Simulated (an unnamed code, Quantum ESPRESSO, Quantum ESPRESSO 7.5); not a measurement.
# Band offsets of the InAs/MgSe(110) superlattice, 5 + 5 layers, a = 5.968 Å

Wanted: the band alignment of the InAs/MgSe(110) superlattice, 5 + 5 layers, a = 5.968 Å.

Calculated with Quantum ESPRESSO 7.5; plane-wave DFT, LDA, GBRV ultrasoft pseudopotentials (cross-check by the unnamed code with PAW datasets).

This is a report of a sequence of runs, with most program output left out.

**1. The starting structure**

The cell holds 20 atoms: 5 In, 5 As, 5 Mg and 5 Se. Its edges and angles: a = 5.968 Å, b = 4.220 Å, c = 21.100 Å, α = 90.0°, β = 90.0°, γ = 90.0°. Regions: InAs, 10 atoms (5 In and 5 As); MgSe, 10 atoms (5 Mg and 5 Se). The structure's axis is c.

**2. The superlattice in the unnamed code, atoms held**

The atoms stay on the ideal cubic sites, so that each half of the superlattice is the very crystal whose bulk edges are computed below.

input.yaml

```yaml
crystal:
  lattice:
    - [5.968, 0.0, 0.0]
    - [0.0, 4.2200132701, 0.0]
    - [0.0, 0.0, 21.1000663506]
  atoms:
    - { symbol: In, position: [0.0, 0.0, 0.0] }
    - { symbol: As, position: [0.25, 0.5, 0.0] }
    - { symbol: In, position: [0.5, 0.5, 0.1] }
    - { symbol: As, position: [0.75, 0.0, 0.1] }
    - { symbol: In, position: [0.0, 0.0, 0.2] }
    - { symbol: As, position: [0.25, 0.5, 0.2] }
    - { symbol: In, position: [0.5, 0.5, 0.3] }
    - { symbol: As, position: [0.75, 0.0, 0.3] }
    - { symbol: In, position: [0.0, 0.0, 0.4] }
    - { symbol: As, position: [0.25, 0.5, 0.4] }
    - { symbol: Mg, position: [0.5, 0.5, 0.5] }
    - { symbol: Se, position: [0.75, 0.0, 0.5] }
    - { symbol: Mg, position: [0.0, 0.0, 0.6] }
    - { symbol: Se, position: [0.25, 0.5, 0.6] }
    - { symbol: Mg, position: [0.5, 0.5, 0.7] }
    - { symbol: Se, position: [0.75, 0.0, 0.7] }
    - { symbol: Mg, position: [0.0, 0.0, 0.8] }
    - { symbol: Se, position: [0.25, 0.5, 0.8] }
    - { symbol: Mg, position: [0.5, 0.5, 0.9] }
    - { symbol: Se, position: [0.75, 0.0, 0.9] }
kpoints:
  mp_grid: { grid: [6, 8, 1] }
hamiltonian:
  xc: lda
scf:
  occupations: { method: fermi_dirac, width: 0.02 }
  convergence: { dr2_threshold: 1.0e-08 }
output:
  eigenvalues: true
  write_potential: true
  write_density: true
  volumetric_format: npy
checkpoint:
  write: relax.run
  compress: false
  write_wavefunctions: false
```

Command:

```sh
dft run input.yaml --threads 4 --pin off --max-ram 16384MiB --backend cpu --events-out ev --progress --plain --runs-dir out
```

Wall time 54 s (4 threads of Arm Neoverse V2, shared host); peak memory 2.6 GiB.

Read from the output:

* free energy: -87592.2184 eV
* Fermi energy: 6.852 eV
* gap by band count: 0.2358 eV
* symmetry operations: 4

**3. SCF with pw.x of bulk InAs**

Each bulk is run alone at the common lattice constant, to place its band edges against its own mean potential.

Level of this step: plane-wave DFT, LDA, GBRV ultrasoft pseudopotentials (Quantum ESPRESSO 7.5).

System of this step: InAs, zinc blende at a = 5.968 Å. It takes space group F-43m (No. 216, cubic). The conventional cell has a = 5.968 Å, b = 5.968 Å, c = 5.968 Å, α = 90.00°, β = 90.00°, γ = 90.00°. In has 4 As at 2.58 Å nearest. Nearest to As lie 4 In at 2.58 Å. Farther neighbours are not listed.

a.in

```
&control
  prefix = 'a'
  outdir = './out'
  pseudo_dir = './pseudo'
  calculation = 'scf'
  tprnfor = .true.
/
&system
  ibrav = 0
  nat = 4
  ntyp = 2
  ecutwfc = 40
  ecutrho = 200
  occupations = 'smearing'
  smearing = 'fd'
  degauss = 0.002
/
&electrons
  conv_thr = 1e-07
  mixing_beta = 0.5
  electron_maxstep = 120
/
ATOMIC_SPECIES
  In  114.8180  in_lda_v1.4.uspp.F.UPF
  As  74.9216  as_lda_v1.uspp.F.UPF
CELL_PARAMETERS angstrom
  5.96800000000000 0.00000000000000 0.00000000000000
  0.00000000000000 4.22001327012132 0.00000000000000
  0.00000000000000 0.00000000000000 4.22001327012132
ATOMIC_POSITIONS crystal
  In  0.000000000000 0.000000000000 0.000000000000
  As  0.250000000000 0.500000000000 0.000000000000
  In  0.500000000000 0.500000000000 0.500000000000
  As  0.750000000000 0.000000000000 0.500000000000
K_POINTS automatic
  6 8 8 0 0 0
```

Command:

```sh
OMP_NUM_THREADS=1 mpirun -n 4 pw.x -nk 4 -in a.in > a.out
```

This step gave:

| Property | Result |
| --- | --- |
| free energy | -4706.1082 eV |
| energy at zero smearing | -4706.1080 eV |
| Fermi energy | 6.845 eV |

The run needed 8 iterations to bring the estimated error under 1e-07 Ry.

**4. Bands along a path of bulk InAs**

A bands run reads the converged density and follows the path given under K_POINTS.

a.bands.in is the input of step 3 with these lines changed:

```diff
@@ -1,7 +1,6 @@
 &control
-  prefix = 'a'
+  prefix = 'a.bands'
   outdir = './out'
   pseudo_dir = './pseudo'
-  calculation = 'scf'
-  tprnfor = .true.
+  calculation = 'bands'
 /
@@ -16,2 +15,3 @@
   degauss = 0.002
+  nbnd = 26
 /
@@ -34,3 +34,9 @@
   As  0.750000000000 0.000000000000 0.500000000000
-K_POINTS automatic
-  6 8 8 0 0 0
+K_POINTS crystal_b
+6
+  0.0000000000 0.0000000000 0.0000000000 20
+  1.0000000000 0.0000000000 0.0000000000 1
+  0.0000000000 0.0000000000 0.0000000000 20
+  0.5000000000 0.0000000000 0.5000000000 1
+  0.0000000000 0.0000000000 0.0000000000 20
+  0.0000000000 0.5000000000 0.5000000000 1
```

Command:

```sh
cp -r out/a.save out/a.bands.save
cp out/a.xml out/a.bands.xml
OMP_NUM_THREADS=1 mpirun -n 4 pw.x -nk 4 -in a.bands.in > a.bands.out
```

Numbers from this step:

```
valence top, on the run's zero       : 6.819 eV
conduction bottom, on the run's zero : 6.819 eV
```

Band numbers count within the set of bands kept for display; the cell holds two formula units, so the X point along 001 folds onto the zone centre. The electronic bands at the labelled points (eV, zero at the Fermi level; # counts the bands kept):

```csv
point,#3,#4,#5,#6,#7,#8,#9,#10
L,-1.09,-1.09,-1.09,-1.09,0.83,0.83,4.61,4.61
halfway,-2.96,-1.91,-0.65,-0.65,1.14,2.14,4.19,4.56
Γ,-2.52,-0.28,-0.03,-0.03,-0.03,1.33,1.92,3.80
halfway,-3.19,-3.13,-1.57,-1.57,2.08,2.72,4.20,4.24
X,-2.52,-2.52,-2.52,-2.52,1.33,1.33,1.92,1.92
```

By band count these two levels touch or overlap: there is no gap, and they are no band edges.

**5. Potential by pp.x of bulk InAs**

plot_num = 11 writes the bare and Hartree potential, whose mean serves as the common reference.

a.pot.in

```
&inputpp
  prefix = 'a'
  outdir = './out'
  filplot = 'a.pot.dat'
  plot_num = 11
/
```

Command:

```sh
OMP_NUM_THREADS=1 mpirun -n 4 pp.x -in a.pot.in > a.pot.out
```

Electrostatic potential energy of an electron; zero at the Fermi level. The potential energy, planar mean by z:

```csv
z (Å),"potential energy, planar mean (eV)"
0.00,6.68
0.12,6.04
0.23,4.26
0.47,-0.645
0.59,-2.00
0.70,-1.80
0.82,-0.724
0.94,0.0968
1.17,0.0968
1.29,-0.724
1.41,-1.80
1.52,-2.00
1.64,-0.645
1.88,4.26
1.99,6.04
2.11,6.68
2.23,6.04
2.46,1.75
2.58,-0.645
2.70,-2.00
2.81,-1.80
2.93,-0.724
3.17,0.378
3.28,0.0968
3.40,-0.724
3.52,-1.80
3.63,-2.00
3.87,1.75
3.99,4.26
4.10,6.04
```

**6. Planar and running averages of bulk InAs**

A running mean over one period damps the atomic wiggles and leaves the mean of this pseudopotential's potential.

a.avg.in

```
1
a.pot.dat
1.0
40
3
7.9746693228
```

Command:

```sh
OMP_NUM_THREADS=1 average.x < a.avg.in > a.avg.out
```

This step gave:

| Quantity | Value |
| --- | --- |
| average.x's running mean over the crystal, on the run's own zero | 8.012 eV |
| mean potential by an exact Fourier window over the crystal, on the run's own zero | 8.012 eV |

Electrostatic potential energy of an electron; zero at the Fermi level; window 4.2200 Å. The potential energy, running mean stays at 1.17 eV for z from 0 to 4.11 Å.

**7. SCF with pw.x of bulk MgSe**

System of this step: MgSe, zinc blende at a = 5.968 Å. It takes space group F-43m (No. 216, cubic). Conventional cell: a = 5.968 Å, b = 5.968 Å, c = 5.968 Å, α = 90.00°, β = 90.00°, γ = 90.00°. Nearest to Mg lie 4 Se at 2.58 Å. Se has 4 Mg at 2.58 Å nearest. Farther neighbours and most contacts between anions are not listed.

b.in

```
&control
  prefix = 'b'
  outdir = './out'
  pseudo_dir = './pseudo'
  calculation = 'scf'
  tprnfor = .true.
/
&system
  ibrav = 0
  nat = 4
  ntyp = 2
  ecutwfc = 40
  ecutrho = 200
  occupations = 'smearing'
  smearing = 'fd'
  degauss = 0.002
/
&electrons
  conv_thr = 1e-07
  mixing_beta = 0.5
  electron_maxstep = 120
/
ATOMIC_SPECIES
  Mg  24.3050  mg_lda_v1.4.uspp.F.UPF
  Se  78.9710  se_lda_v1.uspp.F.UPF
CELL_PARAMETERS angstrom
  5.96800000000000 0.00000000000000 0.00000000000000
  0.00000000000000 4.22001327012132 0.00000000000000
  0.00000000000000 0.00000000000000 4.22001327012132
ATOMIC_POSITIONS crystal
  Mg  0.000000000000 0.000000000000 0.000000000000
  Se  0.250000000000 0.500000000000 0.000000000000
  Mg  0.500000000000 0.500000000000 0.500000000000
  Se  0.750000000000 0.000000000000 0.500000000000
K_POINTS automatic
  6 8 8 0 0 0
```

Command:

```sh
OMP_NUM_THREADS=1 mpirun -n 4 pw.x -nk 4 -in b.in > b.out
```

Read from the output:

* free energy: -4583.2231 eV
* Fermi energy: 3.533 eV

**8. Bands along a path of bulk MgSe**

b.bands.in is the input of step 7 with these lines changed:

```diff
@@ -1,7 +1,6 @@
 &control
-  prefix = 'b'
+  prefix = 'b.bands'
   outdir = './out'
   pseudo_dir = './pseudo'
-  calculation = 'scf'
-  tprnfor = .true.
+  calculation = 'bands'
 /
@@ -16,2 +15,3 @@
   degauss = 0.002
+  nbnd = 24
 /
@@ -34,3 +34,9 @@
   Se  0.750000000000 0.000000000000 0.500000000000
-K_POINTS automatic
-  6 8 8 0 0 0
+K_POINTS crystal_b
+6
+  0.0000000000 0.0000000000 0.0000000000 20
+  1.0000000000 0.0000000000 0.0000000000 1
+  0.0000000000 0.0000000000 0.0000000000 20
+  0.5000000000 0.0000000000 0.5000000000 1
+  0.0000000000 0.0000000000 0.0000000000 20
+  0.0000000000 0.5000000000 0.5000000000 1
```

Command:

```sh
cp -r out/b.save out/b.bands.save
cp out/b.xml out/b.bands.xml
OMP_NUM_THREADS=1 mpirun -n 4 pw.x -nk 4 -in b.bands.in > b.bands.out
```

Numbers from this step:

```
valence top, on the run's zero       : 2.633 eV
conduction bottom, on the run's zero : 4.967 eV
gap by band count                    : 2.334 eV
```

Band numbers count within the set of bands kept for display; the cell holds two formula units, so the X point along 001 folds onto the zone centre. Electronic bands along the path, in eV, zero at the Fermi level, which the smearing puts inside the gap; v1 is the highest filled band, c1 the lowest empty one:

```csv
point,v4,v3,v2,v1,c1,c2,c3,c4
L,-1.27,-1.27,-1.27,-1.27,3.08,3.08,5.90,5.90
halfway,-2.31,-1.67,-1.10,-1.10,3.02,3.55,5.29,6.06
Γ,-2.01,-0.90,-0.90,-0.90,1.43,2.37,3.82,6.07
halfway,-2.78,-2.30,-1.52,-1.52,3.49,4.16,4.57,6.02
X,-2.01,-2.01,-2.01,-2.01,2.37,2.37,3.82,3.82
```

**9. Electrostatic potential of bulk MgSe**

b.pot.in

```
&inputpp
  prefix = 'b'
  outdir = './out'
  filplot = 'b.pot.dat'
  plot_num = 11
/
```

Command:

```sh
OMP_NUM_THREADS=1 mpirun -n 4 pp.x -in b.pot.in > b.pot.out
```

**10. Planar and running averages of bulk MgSe**

b.avg.in

```
1
b.pot.dat
1.0
40
3
7.9746693228
```

Command:

```sh
OMP_NUM_THREADS=1 average.x < b.avg.in > b.avg.out
```

Numbers from this step:

* average.x's running mean over the crystal, on the run's own zero: 1.072 eV
* mean potential by an exact Fourier window over the crystal, on the run's own zero: 1.072 eV

**11. Self-consistent run of the superlattice**

The superlattice gives the step of the mean potential between the two crystals; (110) layers are neutral, so no field builds up.

System of this step: InAs/MgSe(110) superlattice, 5 + 5 layers, a = 5.968 Å. The cell holds 20 atoms: 5 In, 5 As, 5 Mg and 5 Se. Cell: a = 5.968 Å, b = 4.220 Å, c = 21.100 Å, α = 90.0°, β = 90.0°, γ = 90.0°. Regions: InAs, 10 atoms (5 In and 5 As); MgSe, 10 atoms (5 Mg and 5 Se). The structure's axis is c.

ab.in

```
&control
  prefix = 'ab'
  outdir = './out'
  pseudo_dir = './pseudo'
  calculation = 'scf'
  tprnfor = .true.
/
&system
  ibrav = 0
  nat = 20
  ntyp = 4
  ecutwfc = 40
  ecutrho = 200
  occupations = 'smearing'
  smearing = 'fd'
  degauss = 0.002
/
&electrons
  conv_thr = 1e-07
  mixing_beta = 0.5
  electron_maxstep = 120
/
ATOMIC_SPECIES
  In  114.8180  in_lda_v1.4.uspp.F.UPF
  As  74.9216  as_lda_v1.uspp.F.UPF
  Mg  24.3050  mg_lda_v1.4.uspp.F.UPF
  Se  78.9710  se_lda_v1.uspp.F.UPF
CELL_PARAMETERS angstrom
  5.96800000000000 0.00000000000000 0.00000000000000
  0.00000000000000 4.22001327010000 0.00000000000000
  0.00000000000000 0.00000000000000 21.10006635060000
ATOMIC_POSITIONS crystal
  In  0.000000000000 0.000000000000 0.000000000000
  As  0.250000000000 0.500000000000 0.000000000000
  In  0.500000000000 0.500000000000 0.100000000000
  As  0.750000000000 0.000000000000 0.100000000000
  In  0.000000000000 0.000000000000 0.200000000000
  As  0.250000000000 0.500000000000 0.200000000000
  In  0.500000000000 0.500000000000 0.300000000000
  As  0.750000000000 0.000000000000 0.300000000000
  In  0.000000000000 0.000000000000 0.400000000000
  As  0.250000000000 0.500000000000 0.400000000000
  Mg  0.500000000000 0.500000000000 0.500000000000
  Se  0.750000000000 0.000000000000 0.500000000000
  Mg  0.000000000000 0.000000000000 0.600000000000
  Se  0.250000000000 0.500000000000 0.600000000000
  Mg  0.500000000000 0.500000000000 0.700000000000
  Se  0.750000000000 0.000000000000 0.700000000000
  Mg  0.000000000000 0.000000000000 0.800000000000
  Se  0.250000000000 0.500000000000 0.800000000000
  Mg  0.500000000000 0.500000000000 0.900000000000
  Se  0.750000000000 0.000000000000 0.900000000000
K_POINTS automatic
  6 8 1 0 0 0
```

Command:

```sh
OMP_NUM_THREADS=1 mpirun -n 4 pw.x -nk 2 -in ab.in > ab.out
```

Numbers from this step:

* free energy: -23222.7766 eV
* energy at zero smearing: -23222.7765 eV
* Fermi energy: 5.631 eV

By routine:

```csv
routine,calls
PWSCF,1
electrons,1
c_bands,29
cegterg,310
h_psi,2378
fftw,295662
vloc_psi,2378
calbec,2708
add_vuspsi,2378
h_psi:calbec,2378
s_psi,2378
sum_band,29
cdiaghg,2368
newd,30
```

The run needed 29 iterations to bring the estimated error under 1e-07 Ry; the largest force on any atom, held or free, is 0.56 eV/Å.

**12. Potential by pp.x of the superlattice**

ab.pot.in

```
&inputpp
  prefix = 'ab'
  outdir = './out'
  filplot = 'ab.pot.dat'
  plot_num = 11
/
```

Command:

```sh
OMP_NUM_THREADS=1 mpirun -n 4 pp.x -in ab.pot.in > ab.pot.out
```

Electrostatic potential energy in the ca plane at fractional y = 0.000, with atoms of In and As and Se and Mg within 0.2 Å of it. With pseudopotentials it is smooth inside the atoms' cores, unlike the true potential.

Ten even steps from '0' (-76 eV) to '9' (4 eV), each cell a mean:
```
99741026899998620147999998731479999998511689
88864457888888854468876789876789876888866888
98888788889988987788721268988998511489988998
98899999799998999998500048999998200169999996
97999999899998999999610058999998400279999997
88999999988988999999864589999999744689999998
89999999998899999999988899999999988999999999
99999999999999999999999999999999999999999999
99999999999999999999999999999999999999999999
99999999999999999999999999999999999999999999
99999999999999999999999999999999999999999999
99999999999999999999999999999999999999999999
99998899999999998899999999999999999999999999
99976568999999875679999999887899999999877899
99852236999999732258999999753589999998644789
99730025899998620037999998610279999998400589
```
Columns run along c (16.0 Å, from fractional 0.12 to 0.88 of the cell; values clipped at the 3rd and 97th percentile), rows up along a (6.0 Å). Atoms in or near the plane, at fractional coordinates: In at (0.20, 0.00), As at (0.30, 0.75), In at (0.40, 0.00), Se at (0.50, 0.75), Mg at (0.60, 0.00), Se at (0.70, 0.75), Mg at (0.80, 0.00).

**13. Macroscopic average of the superlattice**

ab.avg.in

```
1
ab.pot.dat
1.0
200
3
7.9746693228
```

Command:

```sh
OMP_NUM_THREADS=1 average.x < ab.avg.in > ab.avg.out
```

This step gave:

```
average.x's running mean in the InAs layers, on the run's own zero                  : 6.818 eV
slope of the running mean in the InAs layers                                        : 3.31e-4 eV/Å
mean potential by an exact Fourier window in the InAs layers, on the run's own zero : 6.818 eV
average.x's running mean in the MgSe layers, on the run's own zero                  : 2.255 eV
slope of the running mean in the MgSe layers                                        : 3.84e-6 eV/Å
mean potential by an exact Fourier window in the MgSe layers, on the run's own zero : 2.255 eV
```

Electrostatic potential energy of an electron; zero at the Fermi level; window 4.2200 Å. Potential energy, running mean against z:

z (Å), potential energy, running mean (eV) and a bar from the least value:
```
      0.0       0.07 ######################
      0.5       1.27 ##############################
      1.0       1.22 ##############################
      1.5       1.20 ##############################
      2.0       1.20 ##############################
      2.5       1.19 ##############################
      3.0       1.19 ##############################
      3.5       1.18 #############################
      4.0       1.18 #############################
      4.5       1.18 #############################
      5.0       1.18 #############################
      5.5       1.19 ##############################
      6.0       1.19 ##############################
      6.5       1.20 ##############################
      7.0       1.20 ##############################
      7.5       1.22 ##############################
      8.0       1.22 ##############################
      8.5      -0.14 #####################
      9.0      -1.15 ###############
      9.5      -1.08 ###############
     10.0      -1.01 ###############
     10.5      -2.05 #########
     11.0      -3.40 
     11.5      -3.39 
     12.0      -3.38 
     12.5      -3.38 
     13.0      -3.38 
     13.5      -3.38 
     14.0      -3.37 
     14.5      -3.37 
     15.0      -3.37 
     15.5      -3.37 
     16.0      -3.38 
     16.5      -3.38 
     17.0      -3.38 
     17.5      -3.38 
     18.0      -3.39 
     18.5      -3.43 
     19.0      -2.20 ########
     19.5      -1.02 ###############
     20.0      -1.07 ###############
     20.5      -1.16 ###############
```

[end of part 1 of 2]

[Logs are printed without paths, hosts, clocks, repeated set-up lines and the standing remarks that a program may print on its own settings, such as how far it seeks lower states.]

[Hosts, paths, dates, database ids (printed as entryN), source tags and the programs' standing remarks are cut or masked in the printed files.]

[Maps of the electrostatic potential energy from the unnamed code leave out the sawtooth potential of an applied field or a dipole correction, so their vacuum need not be flat; planar profiles and work functions include it.]
